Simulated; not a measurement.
# (GaAs)3(CdS)1 [001] superlattice, started as zinc blende: phonon inputs changed

Aim: a phonon run on (GaAs)3(CdS)1 [001] superlattice, started as zinc blende at the usual settings, then tests of other inputs against it.

Calculated with an electronic-structure code; DFT PBE, scalar-relativistic, plane waves, PAW.

The structure was built from a prototype and need not be the compound's stable phase.

### 1. Starting point

The structure is orthorhombic, space group Pmm2 (No. 25). Conventional cell: a = 4.071 Å, b = 4.111 Å, c = 11.686 Å, α = 90.00°, β = 90.00°, γ = 90.00°. As has 4 Ga at 2.46 to 2.51 Å nearest. As has 4 Ga at 2.48 to 2.52 Å nearest. Nearest to As lie 2 Ga at 2.46 Å and 2 Cd at 2.59 Å. Nearest to Cd lie 2 As at 2.59 Å and 2 S at 2.66 Å. Nearest to Ga lie 2 S at 2.44 Å and 2 As at 2.46 Å. Ga has 4 As at 2.48 to 2.51 Å nearest. Farther neighbours and most contacts between anions are not listed.

### 2. Modes at Γ

The cell comes from relaxations at this level that are not shown. The zone centre is the only wavevector solved here; it holds the modes that light can see, as far as symmetry allows. No field response is asked, since the mesh shows no gap.

Input file input.yaml:

```yaml
crystal:
  lattice:
    - [2.8789393319, 2.8789393319, 0.0]
    - [-2.9070277047, 2.9070277047, 0.0]
    - [0.0, 0.0, 11.6863068927]
  atoms:
    - { symbol: As, position: [0.5, 1.0, 0.1254372556] }
    - { symbol: As, position: [1.0, 0.5, 0.3697958665] }
    - { symbol: As, position: [0.5, 1.0, 0.6126792752] }
    - { symbol: Cd, position: [0.5, 0.5, 0.7474504788] }
    - { symbol: Ga, position: [0.0, 0.0, 0.0067761737] }
    - { symbol: Ga, position: [0.5, 0.5, 0.2493004717] }
    - { symbol: Ga, position: [0.0, 0.0, 0.4944401933] }
    - { symbol: S, position: [1.0, 0.5, 0.8941202852] }
kpoints:
  mp_grid: { grid: [12, 12, 4] }
hamiltonian:
  xc: pbe
scf:
  occupations: { method: methfessel_paxton, width: 0.2 }
output:
  eigenvalues: true
phonons:
  method: dfpt
```

On the command line:

```sh
dft run input.yaml --threads 8 --pin off --max-ram 14336MiB --backend cpu --events-out ev --progress --plain --runs-dir out
```

Numbers of over 12 decimals in the logs are rounded to 6 here.

The program printed:

```text
zone centre: on kpoints.mp_grid the ground state, and the responses unless they are solved on pairs of k-points, stand on 222 of the mesh's 576 k-points, reduced under 2 symmetry operations, with k and −k counted as one. Each operation leaves every solved displacement unchanged or reverses it
Engine: dft, aarch64-unknown-linux-gnu
Pseudopotentials: kind: paw
Pseudopotential: As, paw, valence charge 15, recommended cutoff 420 eV (normal), As.paw
Pseudopotential: Cd, paw, valence charge 20, recommended cutoff 420 eV (normal), Cd.paw
Pseudopotential: Ga, paw, valence charge 13, recommended cutoff 420 eV (normal), Ga.paw
Pseudopotential: S, paw, valence charge 6, recommended cutoff 420 eV (normal), S.paw
Functional definition: PBE
  parameter kappa = 0.804
  parameter beta = 0.066725
  exchange = pbe_x(kappa = kappa, mu = beta*pi^2/3)
  correlation = pbe_c(beta = beta)
Crystal: 8 atoms, lattice volume = 195.609 Å³
Basis set: ecut = 420 eV, 3831 PW (Γ), exchange–correlation on 60×60×160 points (8 copies of the dense FFT grid, shifted against one another)
Bands: 66, of which v1, the nominal top of the filled ones, is band 55 counted from 1 (54 counted from 0)
Symmetry: 4 space group operations
k-points: 222 of 576 (irreducible under 2 space group operations, time reversal used)
Non-local potential: As, projectors of the file, l = 0: 2, l = 1: 2, l = 2: 3, l = 3: 1
Non-local potential: Cd, projectors of the file, l = 0: 3, l = 1: 2, l = 2: 2, l = 3: 1
Non-local potential: Ga, projectors of the file, l = 0: 2, l = 1: 2, l = 2: 3, l = 3: 1
Non-local potential: S, projectors of the file, l = 0: 2, l = 1: 2, l = 2: 2
PAW form: soft (Blöchl's): semilocal exchange-correlation on the pseudo side does not see the compensation charge
PAW one-centre angular grid: As, 590 points (default); XC on 64 Gauss nodes
PAW one-centre angular grid: Cd, 590 points (default); XC on 64 Gauss nodes
PAW one-centre angular grid: Ga, 590 points (default); XC on 64 Gauss nodes
PAW one-centre angular grid: S, 110 points (default); XC on 64 Gauss nodes
Initial density: superposition of atomic densities (neutral atoms: chi_scale 0, normalization atom), corrected by the library's trained network
Initial wavefunctions: pseudopotential atomic-orbital guess
Functional: x = pbe(κ = 0.804, μ = 0.219515), c = pbe(β = 0.066725)
SCF iter   1: F=—  HF=-35076.910127 eV  |F-HF|=—  |Δ(HF+E_count)|=         —  Δρ=2.20e-3  dr2=4.71e-2  ethr=1.77e-3  ⟨swp⟩=5.6  Hψ=48252  notcnv=0
preconditioner: auto → LDOS  [metal: Δε(μ)=0.095 eV  Ē_g=13.459 eV  σ=0.200 eV  W_gap=0.38  n_scr=56 (ndim 8)  ℏωp=22.5 eV  f_vac=0.109  D(μ)=0.52/eV (n_scr^D=2)  β→1.0]
SCF iter   2: F=—  HF=-35076.918547 eV  |F-HF|=—  |Δ(HF+E_count)|=   8.42e-3  S|Δr|=    0.00e0  Δρ=2.18e-3  dr2=1.02e-1  ethr=4.29e-5  ⟨swp⟩=2.0  Hψ=21248  notcnv=0  defer=7
SCF iter   3: F=—  HF=-35076.906027 eV  |F-HF|=—  |Δ(HF+E_count)|=   1.25e-2  S|Δr|=    0.00e0  Δρ=7.88e-4  dr2=1.18e-2  ethr=4.29e-5  ⟨swp⟩=2.1  Hψ=17211  notcnv=0  defer=7
SCF iter   4: F=—  HF=-35076.904279 eV  |F-HF|=—  |Δ(HF+E_count)|=   1.75e-3  S|Δr|=    0.00e0  Δρ=2.10e-4  dr2=4.79e-4  ethr=1.07e-5  ⟨swp⟩=1.4  Hψ=16723  notcnv=0  defer=1
SCF iter   5: F=—  HF=-35076.904208 eV  |F-HF|=—  |Δ(HF+E_count)|=   7.18e-5  S|Δr|=    0.00e0  Δρ=6.38e-5  dr2=3.01e-5  ethr=4.35e-7  ⟨swp⟩=2.0  Hψ=16598  notcnv=0  defer=1
SCF iter   6: F=—  HF=-35076.904202 eV  |F-HF|=—  |Δ(HF+E_count)|=   5.23e-6  S|Δr|=    0.00e0  Δρ=2.40e-5  dr2=3.71e-6  ethr=2.74e-8  ⟨swp⟩=2.0  Hψ=21564  notcnv=0  defer=1
SCF iter   7: F=—  HF=-35076.904213 eV  |F-HF|=—  |Δ(HF+E_count)|=   1.05e-5  S|Δr|=    0.00e0  Δρ=6.43e-6  dr2=1.52e-7  ethr=3.38e-9  ⟨swp⟩=2.0  Hψ=20806  notcnv=0
SCF iter   8: F=—  HF=-35076.904213 eV  |F-HF|=—  |Δ(HF+E_count)|=   5.46e-8  S|Δr|=    0.00e0  Δρ=2.49e-6  dr2=1.29e-8  ethr=1.38e-10  ⟨swp⟩=2.0  Hψ=18090  notcnv=0
SCF iter   9: F=—  HF=-35076.904213 eV  |F-HF|=—  |Δ(HF+E_count)|=   2.16e-8  S|Δr|=    0.00e0  Δρ=9.57e-7  dr2=1.37e-9  ethr=1.18e-11  ⟨swp⟩=2.0  Hψ=21736  notcnv=0
SCF iter  10: F=—  HF=-35076.904213 eV  |F-HF|=—  |Δ(HF+E_count)|=   3.65e-9  S|Δr|=    0.00e0  Δρ=2.96e-7  dr2=2.36e-10  ethr=1.25e-12  ⟨swp⟩=2.0  Hψ=21740  notcnv=0
SCF iter  11: F=—  HF=-35076.904213 eV  |F-HF|=—  |Δ(HF+E_count)|=  1.60e-10  S|Δr|=    0.00e0  Δρ=1.01e-7  dr2=1.62e-11  ethr=1.00e-12  ⟨swp⟩=2.0  Hψ=19788  notcnv=0
SCF iter  12: F=-35076.904213 eV  HF=-35076.904213 eV  |F-HF|=0.00e0  |Δ(HF+E_count)|=  2.91e-11  S|Δr|=    0.00e0  Δρ=2.79e-8  dr2=2.48e-12  ethr=1.00e-12  ⟨swp⟩=9.9  Hψ=68859  notcnv=0
SCF 1 converged in 12 iterations: F = -35076.904213 eV  dr2 = 2.48e-12
  greatest PAW one-centre occupation: 1.000 electrons in one spin orbital (limit 2), on the Cd atom at site 3 (counted from 0), in its partial waves of l = 0
DFPT response loops at Γ: preconditioner auto → Kerker (q_TF=auto, 2.479 Å⁻¹) (partly filled bands, converged f_vac=0.104); β = 1.00, the filter's whole step (`scf.mixing.beta` (0.50) is not read by the response loops under this deck's `scf.mixing.preconditioner`; to damp them name `kerker` or `kerker_dos`, under which they read `scf.mixing.beta`, and type it under 1.00, their step now; both keys bind the ground state too); Broyden in place of MSR1
SCF converged after 12 iterations
Stability not checked: this state was not tested for a lower state beside it, because cold or Methfessel-Paxton smearing, or corrected tetrahedra, fill the levels in a way that the test cannot read (fill_not_monotonic; see scf.lower_state_search)
Free energy (F): -35076.904213 eV
Harris-Foulkes:  -35076.904213 eV  (|F-HF|=0.00e0)
Internal energy: -35076.902929 eV  (E = F + TS)
E sigma→0 (E₀):  -35076.903892 eV
Entropy (-TS):   -0.001284 eV (-0.161 meV/atom)
Fermi energy:    7.910985 eV
--- Per-component energies (eV) ---
  E_band       = -1510.281739
  E_kinetic    = 1264.571004
  E_local      = -16500.377640  (includes V_loc(G=0)·N_el)
  E_nonlocal   = -675.182006
  E_hartree    = 8101.841866
  E_xc         = -716.501121
  E_vxc        = -717.774314  (∫ρ·V_xc dr)
  E_paw        = -16157.075463  (= ΣΔE_a)
  E_vpaw       = -1085.202093  (= ΣTr[D̂ρ^β])
  E_aug_tail   = -0.000335  (compensation charges beyond the density's cutoff)
  E_ewald      = -10394.179233
  E_smearing   = -0.001284  (= −TS)
  E_closure    = 0.000000  (closes the sum)
  Σ components = -35076.904213   (vs F -35076.904213, Δ=0.00e0)
--- Band table (eV; the first three rows and the last of 222) ---
  k-point 0: bands = [... 51 lower, 6.2418, 6.7946, 7.1531, 7.3503, 7.8561, 8.8723, 8.9862, 9.6248, ... 7 higher]
  k-point 1: bands = [... 51 lower, 6.1793, 6.3114, 7.0529, 7.7877, 7.9420, 8.8888, 8.9703, 9.5797, ... 7 higher]
  k-point 2: bands = [... 51 lower, 6.3728, 6.3822, 6.9154, 7.7164, 8.3449, 8.9128, 8.9924, 9.4276, ... 7 higher]
  k-point 221: bands = [... 51 lower, 4.6804, 4.8246, 4.9450, 5.3865, 9.6437, 9.7318, 10.0094, 10.1864, ... 7 higher]
--- Phonons (Γ-DFPT): 16 representative perturbations + reference, on 222 of 576 k-points (Σ response iterations 59) ---
  k mesh reduced under 2 symmetry operations, with k and −k counted as one. Each operation leaves every solved displacement unchanged or reverses it
  ASR residual: 3.513e-5 → 0.000e0 eV/Å²; symmetrization residual: 1.173e-5 eV/Å²
  ASR residual per site (eV/Å²): 1.18e-5 1.22e-5 2.37e-5 2.14e-5 1.22e-5 7.70e-6 1.79e-5 3.51e-5
  Γ frequencies (cm⁻¹): 0.00 0.00 0.00 43.36 47.25 60.61 61.29 72.18 74.33 102.58 120.91 179.09 190.75 208.07 211.12 216.12 220.29 237.97 243.41 245.48 248.57 249.19 260.76 281.28
  non-analytic LO–TO correction: not included (Born effective charges unavailable; polar crystals: no LO–TO splitting at Γ)
```

It took 12 min on 8 threads of Arm Neoverse V2, shared host; peak memory 8.3 GiB.

Reading the cycles: dr2 is the Hartree energy of the density residual (eV), the measure of convergence; HF is the Harris–Foulkes estimate of the energy, which meets the free energy F at convergence.

Numbers from this step:

```yaml
volume_per_atom: 24.45 Å³
gap_on_the_k_mesh: 0 eV
sum_rule_residual_before_enforcement: 3.51e-5 eV/Å²
point_group: mm2
highest_optical_mode_at_the_zone_centre_no_lo_to_term: 281.3 cm⁻¹
lowest_optical_zone_centre_mode: 43.36 cm⁻¹
```

Patterns of degenerate modes are one choice out of their space. Modes at Γ, with each element's share of the kinetic energy:

| mode | frequency (cm⁻¹) | symmetry | As % | Cd % | Ga % | S % |
| --- | --- | --- | --- | --- | --- | --- |
| 1 | 0.0 | acoustic | 39 | 19 | 36 | 6 |
| 2 | 0.0 | acoustic | 39 | 19 | 36 | 6 |
| 3 | 0.0 | acoustic | 39 | 19 | 36 | 6 |
| 4 | 43.4 | B2 | 33 | 46 | 19 | 2 |
| 5 | 47.2 | B1 | 14 | 66 | 15 | 5 |
| 6 | 60.6 | B1 | 45 | 6 | 49 | 0 |
| 7 | 61.3 | B2 | 34 | 1 | 61 | 4 |
| 8 | 72.2 | B1 | 44 | 0 | 56 | 0 |
| 9 | 74.3 | B2 | 16 | 0 | 75 | 9 |
| 10 | 102.6 | A1 | 35 | 42 | 23 | 0 |
| 11 | 120.9 | A1 | 33 | 13 | 44 | 10 |
| 12 | 179.1 | A1 | 33 | 23 | 40 | 5 |
| 13 | 190.8 | B1 | 3 | 9 | 1 | 88 |
| 14 | 208.1 | B2 | 64 | 30 | 3 | 3 |
| 15 | 211.1 | B2 | 23 | 3 | 32 | 42 |
| 16 | 216.1 | A1 | 69 | 0 | 17 | 15 |
| 17 | 220.3 | B2 | 49 | 1 | 41 | 9 |
| 18 | 238.0 | B2 | 42 | 0 | 33 | 25 |
| 19 | 243.4 | A1 | 37 | 2 | 52 | 9 |
| 20 | 245.5 | B1 | 54 | 0 | 45 | 1 |
| 21 | 248.6 | A1 | 46 | 0 | 53 | 0 |
| 22 | 249.2 | B1 | 51 | 0 | 48 | 1 |
| 23 | 260.8 | B1 | 50 | 0 | 49 | 1 |
| 24 | 281.3 | A1 | 8 | 1 | 35 | 56 |

Displacements in mode 4 (43.4 cm⁻¹), the largest set to 1:
```
As1 -0.50  0.50  0.00
As2 -0.38  0.38  0.00
As3  0.83 -0.83  0.00
Cd4  1.00 -1.00  0.00
Ga5 -0.55  0.55  0.00
Ga6 -0.50  0.50  0.00
Ga7 -0.33  0.33  0.00
S8  -0.40  0.40  0.00
```

Displacements in mode 13 (190.8 cm⁻¹), the largest set to 1:
```
As1 -0.11 -0.11  0.00
As2 -0.02 -0.02  0.00
As3  0.03  0.03  0.00
Cd4 -0.17 -0.17  0.00
Ga5 -0.02 -0.02  0.00
Ga6  0.00  0.00  0.00
Ga7 -0.07 -0.07  0.00
S8   1.00  1.00  0.00
```

Before it was imposed, the acoustic sum rule was missed by 3.5e-5 eV/Å². Small misses are needed for a sound result but don't prove that mesh and cutoff are converged. The lowest optical mode is real, 43.4 cm⁻¹.

### 3. Test: a supercell key

The change under test: a supercell key. Against the base run the input also has a cap on SCF iterations.

input.yaml: that of step 2 with these lines changed.

```diff
@@ -20,2 +20,3 @@
   occupations: { method: methfessel_paxton, width: 0.2 }
+  max_iter: 50
 output:
@@ -24 +25,2 @@
   method: dfpt
+  supercell: [2, 2, 2]
```

The program printed:

```text
Error: invalid value for `phonons.supercell`: set with method: dfpt — a finite-displacement knob: the key is read under method: fd alone, which displaces atoms in that supercell; dfpt displaces nothing. How far the force constants reach is set under fd by supercell's repeats or qmesh's divisions, and under dfpt by the divisions of qmesh, the mesh of wave vectors that it solves, the costly one; without qmesh dfpt forms no density of states and no thermodynamic sums. Remove supercell
```

It took 0.02 s on 8 threads; peak memory 0.031 GiB.

The program refused the input before any cycle.

The program's message: “Error: invalid value for `phonons.supercell`: set with method: dfpt — a finite-displacement knob: the key is read under method: fd alone, which displaces atoms in that supercell; dfpt displaces nothin …”

The fault put into the input: a supercell asked of linear response.

### 4. Test: symmetry off

The change under test: symmetry off. The result should not change, only the cost.

input.yaml: that of step 3 with these lines changed.

```diff
@@ -14,2 +14,3 @@
     - { symbol: S, position: [1.0, 0.5, 0.8941202852] }
+  symmetry: { detect: false }
 kpoints:
@@ -20,3 +21,2 @@
   occupations: { method: methfessel_paxton, width: 0.2 }
-  max_iter: 50
 output:
@@ -25,2 +25 @@
   method: dfpt
-  supercell: [2, 2, 2]
```

The program printed:

```text
Engine: dft, aarch64-unknown-linux-gnu
Pseudopotentials: kind: paw
Pseudopotential: As, paw, valence charge 15, recommended cutoff 420 eV (normal), As.paw
Pseudopotential: Cd, paw, valence charge 20, recommended cutoff 420 eV (normal), Cd.paw
Pseudopotential: Ga, paw, valence charge 13, recommended cutoff 420 eV (normal), Ga.paw
Pseudopotential: S, paw, valence charge 6, recommended cutoff 420 eV (normal), S.paw
Functional definition: PBE
  parameter kappa = 0.804
  parameter beta = 0.066725
  exchange = pbe_x(kappa = kappa, mu = beta*pi^2/3)
  correlation = pbe_c(beta = beta)
Crystal: 8 atoms, lattice volume = 195.609 Å³
Basis set: ecut = 420 eV, 3831 PW (Γ), exchange–correlation on 60×60×160 points (8 copies of the dense FFT grid, shifted against one another)
Bands: 66, of which v1, the nominal top of the filled ones, is band 55 counted from 1 (54 counted from 0)
Symmetry: 1 space group operations
k-points: 292 of 576 (time reversal used)
Non-local potential: As, projectors of the file, l = 0: 2, l = 1: 2, l = 2: 3, l = 3: 1
Non-local potential: Cd, projectors of the file, l = 0: 3, l = 1: 2, l = 2: 2, l = 3: 1
Non-local potential: Ga, projectors of the file, l = 0: 2, l = 1: 2, l = 2: 3, l = 3: 1
Non-local potential: S, projectors of the file, l = 0: 2, l = 1: 2, l = 2: 2
PAW form: soft (Blöchl's): semilocal exchange-correlation on the pseudo side does not see the compensation charge
PAW one-centre angular grid: As, 590 points (default); XC on 64 Gauss nodes
PAW one-centre angular grid: Cd, 590 points (default); XC on 64 Gauss nodes
PAW one-centre angular grid: Ga, 590 points (default); XC on 64 Gauss nodes
PAW one-centre angular grid: S, 110 points (default); XC on 64 Gauss nodes
Initial density: superposition of atomic densities (neutral atoms: chi_scale 0, normalization atom), corrected by the library's trained network
Initial wavefunctions: pseudopotential atomic-orbital guess
Functional: x = pbe(κ = 0.804, μ = 0.219515), c = pbe(β = 0.066725)
SCF iter   1: F=—  HF=-35076.910123 eV  |F-HF|=—  |Δ(HF+E_count)|=         —  Δρ=2.20e-3  dr2=4.72e-2  ethr=1.77e-3  ⟨swp⟩=5.6  Hψ=63378  notcnv=0
preconditioner: auto → LDOS  [metal: Δε(μ)=0.095 eV  Ē_g=13.459 eV  σ=0.200 eV  W_gap=0.38  n_scr=56 (ndim 8)  ℏωp=22.5 eV  f_vac=0.109  D(μ)=0.52/eV (n_scr^D=2)  β→1.0]
SCF iter   2: F=—  HF=-35076.918544 eV  |F-HF|=—  |Δ(HF+E_count)|=   8.42e-3  S|Δr|=    0.00e0  Δρ=2.18e-3  dr2=1.02e-1  ethr=4.29e-5  ⟨swp⟩=2.0  Hψ=27958  notcnv=0  defer=9
SCF iter   3: F=—  HF=-35076.906025 eV  |F-HF|=—  |Δ(HF+E_count)|=   1.25e-2  S|Δr|=    0.00e0  Δρ=7.88e-4  dr2=1.18e-2  ethr=4.29e-5  ⟨swp⟩=2.1  Hψ=22732  notcnv=0  defer=9
SCF iter   4: F=—  HF=-35076.904276 eV  |F-HF|=—  |Δ(HF+E_count)|=   1.75e-3  S|Δr|=    0.00e0  Δρ=2.10e-4  dr2=4.78e-4  ethr=1.07e-5  ⟨swp⟩=1.4  Hψ=21989  notcnv=0  defer=1
SCF iter   5: F=—  HF=-35076.904206 eV  |F-HF|=—  |Δ(HF+E_count)|=   6.99e-5  S|Δr|=    0.00e0  Δρ=6.38e-5  dr2=3.01e-5  ethr=4.35e-7  ⟨swp⟩=2.0  Hψ=21991  notcnv=0  defer=1
SCF iter   6: F=—  HF=-35076.904202 eV  |F-HF|=—  |Δ(HF+E_count)|=   4.05e-6  S|Δr|=    0.00e0  Δρ=2.40e-5  dr2=3.72e-6  ethr=2.74e-8  ⟨swp⟩=2.0  Hψ=28360  notcnv=0  defer=1
SCF iter   7: F=—  HF=-35076.904213 eV  |F-HF|=—  |Δ(HF+E_count)|=   1.05e-5  S|Δr|=    0.00e0  Δρ=6.43e-6  dr2=1.52e-7  ethr=3.38e-9  ⟨swp⟩=2.0  Hψ=27362  notcnv=0
SCF iter   8: F=—  HF=-35076.904213 eV  |F-HF|=—  |Δ(HF+E_count)|=   5.46e-8  S|Δr|=    0.00e0  Δρ=2.50e-6  dr2=1.29e-8  ethr=1.38e-10  ⟨swp⟩=2.0  Hψ=23792  notcnv=0
SCF iter   9: F=—  HF=-35076.904213 eV  |F-HF|=—  |Δ(HF+E_count)|=   2.16e-8  S|Δr|=    0.00e0  Δρ=9.57e-7  dr2=1.37e-9  ethr=1.17e-11  ⟨swp⟩=2.0  Hψ=28592  notcnv=0
SCF iter  10: F=—  HF=-35076.904213 eV  |F-HF|=—  |Δ(HF+E_count)|=   3.67e-9  S|Δr|=    0.00e0  Δρ=2.96e-7  dr2=2.36e-10  ethr=1.25e-12  ⟨swp⟩=2.0  Hψ=28597  notcnv=0
SCF iter  11: F=—  HF=-35076.904213 eV  |F-HF|=—  |Δ(HF+E_count)|=  1.53e-10  S|Δr|=    0.00e0  Δρ=1.01e-7  dr2=1.62e-11  ethr=1.00e-12  ⟨swp⟩=2.0  Hψ=26014  notcnv=0
SCF iter  12: F=-35076.904213 eV  HF=-35076.904213 eV  |F-HF|=7.28e-12  |Δ(HF+E_count)|=  3.64e-11  S|Δr|=    0.00e0  Δρ=2.79e-8  dr2=2.48e-12  ethr=1.00e-12  ⟨swp⟩=9.9  Hψ=90542  notcnv=0
SCF 1 converged in 12 iterations: F = -35076.904213 eV  dr2 = 2.48e-12
[...]
DFPT response loops at Γ: preconditioner auto → Kerker (q_TF=auto, 2.479 Å⁻¹) (partly filled bands, converged f_vac=0.104); β = 1.00, the filter's whole step (`scf.mixing.beta` (0.50) is not read by the response loops under this deck's `scf.mixing.preconditioner`; to damp them name `kerker` or `kerker_dos`, under which they read `scf.mixing.beta`, and type it under 1.00, their step now; both keys bind the ground state too); Broyden in place of MSR1
```

Wall time 25 min (8 threads); peak memory 9.5 GiB.

The run was cut off at the time limit after its SCF cycle had converged; no result of it is taken.

The program's message: “Warning: RAYON”

### 5. Summary of results

- highest optical mode at the zone centre (no LO-TO term), base: 281 cm⁻¹
- lowest optical zone-centre mode, base: 43.4 cm⁻¹

With a supercell key the run was refused at the start: a supercell asked of linear response. With symmetry off the run was stopped at its time limit after 1490 s, which says nothing on the setting. With no gap, or one that is small against the smearing, the frequencies hang on the k mesh and the smearing, most of all near Kohn anomalies. A semilocal functional can close a gap that the real compound would have, so the metallic treatment may be an artefact of the level. The starting cell was built on a prototype and not taken from a measurement, so the phase need not exist. These are harmonic frequencies at zero temperature: anharmonic shifts, linewidths and thermal expansion are left out.

[Logs are printed without paths, hosts, clocks, repeated set-up lines and the standing remarks that a program may print on its own settings, such as how far it seeks lower states.]

[Hosts, paths, dates, database ids (printed as entryN), source tags and the programs' standing remarks are cut or masked in the printed files.]
